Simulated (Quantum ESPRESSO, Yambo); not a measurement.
# Te2Mo (2H monolayer): G0W0 with Yambo, start to end, part 2 of 3

How does a plane-wave GW calculation on Te2Mo (2H monolayer) run from the first input to the gap?

Quantum ESPRESSO 7.5 and Yambo 5.3.0; PBE and many-body steps on it, plane waves. Known limits of the many-body steps: not at the basis limit; no spin-orbit coupling.

So far. Step 2 (Ground state): The gap is direct, at (0.333, 0.333, 0.000). Step 3 (Bands along the symmetry lines): The gap is 1.071 eV, as in the run before at this level.

## 4. Empty states on the mesh, 6×6×1 mesh, 118 bands

Level of this step: DFT, PBE, plane waves, norm-conserving pseudopotentials (Quantum ESPRESSO).

The sums over transitions need many empty states on a uniform mesh; this step solves for them.

pw.in reads:

```
&control
  calculation = 'nscf'
  prefix = 'x'
  outdir = 'o'
  pseudo_dir = 'pseudo'
/
&system
  ibrav = 0
  nat = 3
  ntyp = 2
  ecutwfc = 88.0
  nbnd = 118
  force_symmorphic = .true.
/
&electrons
  conv_thr = 1e-9
  electron_maxstep = 80
  diago_full_acc = .true.
  diago_thr_init = 5e-6
/
ATOMIC_SPECIES
  Mo 95.95 Mo.upf
  Te 127.6 Te.upf
CELL_PARAMETERS angstrom
  3.5599694128 0.0000000003 0.0000000000
  -1.7799847067 3.0830239480 0.0000000000
  0.0000000000 0.0000000000 17.0000000000
ATOMIC_POSITIONS crystal
  Mo 0.3333333333 0.6666666667 0.5000000000
  Te 0.6666666667 0.3333333333 0.6065206655
  Te 0.6666666667 0.3333333333 0.3934793345
K_POINTS automatic
  6 6 1 0 0 0
```

On the command line:

```console
> OMP_NUM_THREADS=1 mpirun -n 8 pw.x -nk 4 -in pw.in > pw.out
```

Output:

```text
[banner, memory and clock lines left out]
Program PWSCF v.7.5 starts

     Atomic positions and unit cell read from directory:
     o/x.save/

     Message from routine setup:
     using ibrav=0 with symmetry is DISCOURAGED, use correct ibrav instead

     bravais-lattice index     =            0
     lattice parameter (alat)  =       6.7274  a.u.
     unit-cell volume          =    1259.1245 (a.u.)^3
     number of atoms/cell      =            3
     number of atomic types    =            2
     number of electrons       =        62.00
     number of Kohn-Sham states=          118
     kinetic-energy cutoff     =      88.0000  Ry
     charge density cutoff     =     352.0000  Ry
     Exchange-correlation= PBE
                           (   1   4   3   4   0   0   0)

     celldm(1)=   6.727367  celldm(2)=   0.000000  celldm(3)=   0.000000
     celldm(4)=   0.000000  celldm(5)=   0.000000  celldm(6)=   0.000000

     crystal axes: (cart. coord. in units of alat)
               a(1) = (   1.000000   0.000000   0.000000 )
               a(2) = (  -0.500000   0.866025   0.000000 )
               a(3) = (   0.000000   0.000000   4.775322 )

     reciprocal axes: (cart. coord. in units 2 pi/alat)
               b(1) = (  1.000000  0.577350 -0.000000 )
               b(2) = ( -0.000000  1.154701  0.000000 )
               b(3) = (  0.000000 -0.000000  0.209410 )
     Pseudo is Norm-conserving + core correction, Zval = 14.0
     Generated using ONCVPSP code by D. R. Hamann
     Using radial grid of 1640 points,  6 beta functions with:
     Pseudo is Norm-conserving + core correction, Zval = 24.0
     Generated using ONCVPSP code by D. R. Hamann
     Using radial grid of 1294 points,  8 beta functions with:
     Mo               14.00    95.95000     Mo( 1.00)
     Te               24.00   127.60000     Te( 1.00)

     12 Sym. Ops. (no inversion) found

   Cartesian axes

     site n.     atom                  positions (alat units)
         1        Mo     tau(   1) = (  -0.0000000   0.5773503   2.3876610  )
         2        Te     tau(   2) = (   0.5000000   0.2886751   2.8963314  )
         3        Te     tau(   3) = (   0.5000000   0.2886751   1.8789905  )

     number of k points=     7
                       cart. coord. in units 2pi/alat
        k(    1) = (   0.0000000   0.0000000   0.0000000), wk =   0.0555556
        k(    2) = (  -0.0000000   0.1924501   0.0000000), wk =   0.3333333
        k(    3) = (  -0.0000000   0.3849002   0.0000000), wk =   0.3333333
        k(    4) = (   0.0000000  -0.5773503   0.0000000), wk =   0.1666667
        k(    5) = (   0.1666667   0.2886751   0.0000000), wk =   0.3333333
        k(    6) = (   0.1666667   0.4811252   0.0000000), wk =   0.6666667
        k(    7) = (   0.3333333   0.5773503   0.0000000), wk =   0.1111111

     Dense  grid:   140309 G-vectors     FFT dimensions: (  45,  45, 192)

     The potential is recalculated from file :
     o/x.save/charge-density

     Starting wfcs are   36 randomized atomic wfcs +   82 random wfcs

     Band Structure Calculation

     End of band structure calculation

          k = 0.0000 0.0000 0.0000 ( 17453 PWs)   bands (ev):

  -156.5634-156.5634-106.6117-106.6117-106.6117-106.6117-106.5419-106.5418
   -58.1057 -33.9108 -33.9108 -33.9009 -33.9009 -33.8481 -33.8481 -33.8380
   -33.8380 -33.8258 -33.8177 -32.2460 -32.1206 -32.1206  -9.9033  -8.9840
    -2.2897   0.9034   0.9816   0.9816   1.7418   1.7418   2.1621   5.6313
[...]
[... 3 further rows ...]
[...]
33.2722  33.8887  33.8887  34.4733  34.6125  34.6125

          k =-0.0000 0.1925 0.0000 ( 17487 PWs)   bands (ev):

  -156.5634-156.5634-106.6117-106.6117-106.6117-106.6117-106.5419-106.5418
[...]
[... 3 further rows ...]
[...]
33.5632  33.6580  33.8928  33.9166  34.1898  34.9614

          k =-0.0000 0.3849 0.0000 ( 17540 PWs)   bands (ev):

  -156.5634-156.5634-106.6118-106.6118-106.6117-106.6117-106.5419-106.5418
[...]
22.8169  22.8641  23.1568  23.3337  23.8120  24.4436  24.6500  24.9329
     [... 3 further rows ...]
    32.2340  32.4693  32.5993  32.6316  33.1524  33.1892  33.5554  33.9014
    34.0526  34.2135  34.5843  34.7701  35.1598  35.3265

          k = 0.0000-0.5774 0.0000 ( 17560 PWs)   bands (ev):

     [... further k-points ...]

     highest occupied, lowest unoccupied level (ev):     2.6119    3.6828

     XML data file, pseudopotentials, collected wavefunctions
```

Elapsed: 26 s, on 8 MPI ranks of Arm Neoverse V2, shared host; peak memory 1.2 GiB.

This step gave:

```
gap                                                           : 1.071 eV
k of the valence top                                          : 0.3333, 0.3333, 0
k of the conduction bottom                                    : 0.3333, 0.3333, 0
least direct gap                                              : 1.071 eV
k points computed                                             : 7
lowest point of the top converged band, above the valence top : 32.00 eV
```

On this mesh the gap is 1.071 eV.

## 5. Conversion and set-up

This step: Yambo 5.3.0; conversion and set-up on PBE, plane waves, norm-conserving pseudopotentials.

The states are converted to the many-body program's format and the q mesh is built.

On the command line:

```console
> (cd o/x.save; p2y > p2y.log; mv SAVE ../..); yambo > setup.log
```

Output:

```text
 Yambo, version 5.3.0

 [02] CORE Variables Setup
 =========================

  [02.01] Unit cells
  ==================

  Cell kind             :  HCP
  Atoms in the cell     :  Mo  Te
  number of Mo atoms    :  1
  number of Te atoms    :  2

  List of atomic masses
  Mass of Mo    :  95.95000
  Mass of Te    :  127.6000

  List of atomic coordinates    : [cc]
  Mo1       : -0.71431E-09   3.8840       16.063      order 1
  Te1       :   3.36368   1.94202  19.48469  order 2
  Te2       :   3.36368   1.94202  12.64066  order 3

  Alat factors          :   6.72737   5.82607  32.12534 [a.u.]
  Direct lattice volume :   1259.12    [a.u.]
  Direct lattice vectors:  A[ 1 ]  A[ 2 ]  A[ 3 ]
   A[ 1 ]:   1.0000      0.97307E-10   0.0000      [iru]
    6.7274      0.56692E-09   0.0000      [cc]
   A[ 2 ]: -0.500000  1.000000  0.000000  [iru]
  -3.363684  5.826071  0.000000  [cc]
   A[ 3 ]:  0.000000  0.000000  1.000000  [iru]
    0.00000   0.00000  32.12534  [cc]

  Recip. lattice volume :  0.197002 [a.u.]
  Recip. lattice vectors:  B[ 1 ]  B[ 2 ]  B[ 3 ]
   B[ 1 ]:  1.000000  0.500000  0.000000  [iku]
   0.933974  0.539230 -0.000000  [cc]
   B[ 2 ]: -0.97307E-10   1.0000       0.0000      [iku]
  -0.90882E-10   1.0785       0.0000      [cc]
   B[ 3 ]:  0.000000  0.000000  1.000000  [iku]
   0.000000 -0.000000  0.195583  [cc]

  [02.02] Symmetries
  ==================

  Inversion symmetry    : yes
  Spatial inversion     : no
  Inversion index       :  13
  K-space Time-reversal : yes
  Magnetic symmetries   : no
  Time-reversal derived K-space symmetries:  13  24
  Group table correct   : yes
  Symmetries units      :  [cc]

   [S  1]:   1.0000      0.67403E-26   0.0000      0.89065E-16   1.0000       0.0000       0.0000       0.0000       1.0000
   [S  2]:  -1.0000     -0.16854E-09   0.0000     -0.19461E-09   1.0000       0.0000       0.0000       0.0000      -1.0000
   [S  3]: -0.500000  0.866025  0.000000 -0.866025 -0.500000  0.000000  0.000000  0.000000  1.000000
[...]
[S  9]: -0.500000 -0.866025  0.000000  0.866025 -0.500000  0.000000  0.000000  0.000000 -1.000000
   [S 10]: -0.500000  0.866025  0.000000 -0.866025 -0.500000  0.000000  0.000000  0.000000 -1.000000
     [... 12 further rows ...]
   [S*23]: -0.500000 -0.866025 -0.000000 -0.866025  0.500000 -0.000000 -0.000000 -0.000000 -1.000000
   [S*24]: -0.500000  0.866025 -0.000000  0.866025  0.500000 -0.000000 -0.000000 -0.000000 -1.000000

  [02.03] Reciprocal space
  ========================

  nG shells         :   6365
  nG charge         :  140309
  nG WFs            :  21027
  nC WFs            :  17598
  G-vecs. in first 80 shells:  [ Number ]
     1    3    5    7    9   11   17   29   41
    43   55   67   69   81   83   95  107  109
   115  127  139  151  153  165  177  189  201
[...]
777   789   801   803   815   827   851   863
  ...
[...]
K/Q-points units:
  rlu = crystal or reduced units; cc = cartesian coordinates; iku = interal k-units

  K [1]          [rlu]:  0.000000  0.000000  0.000000
         WF components:  17453
  K [2]          [rlu]:  0.45941E-27  0.16667       0.0000
         WF components:  17487
  K [3]          [rlu]: -0.26361E-26  0.33333       0.0000
         WF components:  17540
  K [4]          [rlu]: -0.67900E-26 -0.50000       0.0000
         WF components:  17560
  K [5]          [rlu]:  0.166667  0.166667  0.000000
         WF components:  17534
  K [6]          [rlu]:  0.166667  0.333333  0.000000
         WF components:  17591
  K [7]          [rlu]:  0.333333  0.333333  0.000000
         WF components:  17598

  [02.05] Energies & Occupations
  ==============================

  [X] === General ===
  [X] Electronic Temperature                        :  0.000000  0.000000 [eV K]
  [X] Bosonic    Temperature                        :  0.000000  0.000000 [eV K]
  [X] Finite Temperature mode                       : no
  [X] El. density                                   :  0.33229E+24 [cm-3]
  [X] Fermi Level                                   :  2.611921 [eV]

  [X] === Gaps and Widths ===
  [X] Conduction Band Min                           :  1.070851 [eV]
  [X] Valence Band Max                              :  0.000000 [eV]
  [X] Filled Bands                                  :  31
  [X] Empty Bands                                   :   32  118
  [X] Direct Gap                                    :  1.070851 [eV]
  [X] Direct Gap localized at k                     :   7
  [X] Indirect Gap                                  :  1.070851 [eV]
  [X] Indirect Gap between kpts                     :   7   7
  [X] Last valence band width                       :  0.683937 [eV]
  [X] 1st conduction band width                     :  1.948567 [eV]

  E @ K [1]:  [eV]
  -159.1753 -159.1753 -109.2236 -109.2236 -109.2236 -109.2236 -109.1538 -109.1537
[...]
occ @ K [1]
[...]
E @ K [2]:  [eV]
[...]
occ @ K [2]
[...]
E @ K [3]:  [eV]
[...]
occ @ K [3]
[...]
E @ K [4]:  [eV]
[...]
occ @ K [4]
[...]
E @ K [5]:  [eV]
[...]
occ @ K [5]
[...]
E @ K [6]:  [eV]
[...]
occ @ K [6]
[...]
E @ K [7]:  [eV]
[...]
occ @ K [7]
[...]
0.000000  0.000000  0.000000  0.000000  0.000000  0.000000  0.000000  0.000000
   0.000000  0.000000  0.000000  0.000000  0.000000  0.000000  0.000000  0.000000

 [03] Transferred momenta grid and indexing
 ==========================================

 IBZ Q-points                                      :   7
 BZ  Q-points                                      :   36

 K/Q-points units:
 rlu = crystal or reduced units; cc = cartesian coordinates; iku = interal k-units

 Q [1]          [rlu]:  0.000000  0.000000  0.000000
 Q [2]          [rlu]:  0.17141E-16  0.16667       0.0000
 Q [3]          [rlu]:  0.34281E-16  0.33333       0.0000
 Q [4]          [rlu]: -0.51422E-16 -0.50000       0.0000
 Q [5]          [rlu]:  0.166667  0.166667  0.000000
 Q [6]          [rlu]:  0.166667  0.333333  0.000000
 Q [7]          [rlu]:  0.333333  0.333333  0.000000

  [03.01] X indexes
  =================

   [03.01.01] Sigma indexes
   ========================

 [06] Game Over & Game summary
```

(Continued in part 3 of 3.)

[Paths, hosts, dates, memory and timing lines, banners, echoed tables and standing remarks are left out of the program output.]

[Logs are printed without paths, hosts, clocks, repeated set-up lines and the standing remarks that a program may print on its own settings, such as how far it seeks lower states.]

[Runs of the session that timed out or met a known fault of the program may be left out.]

[Hosts, paths, dates, database ids (printed as entryN), source tags and the programs' standing remarks are cut or masked in the printed files.]
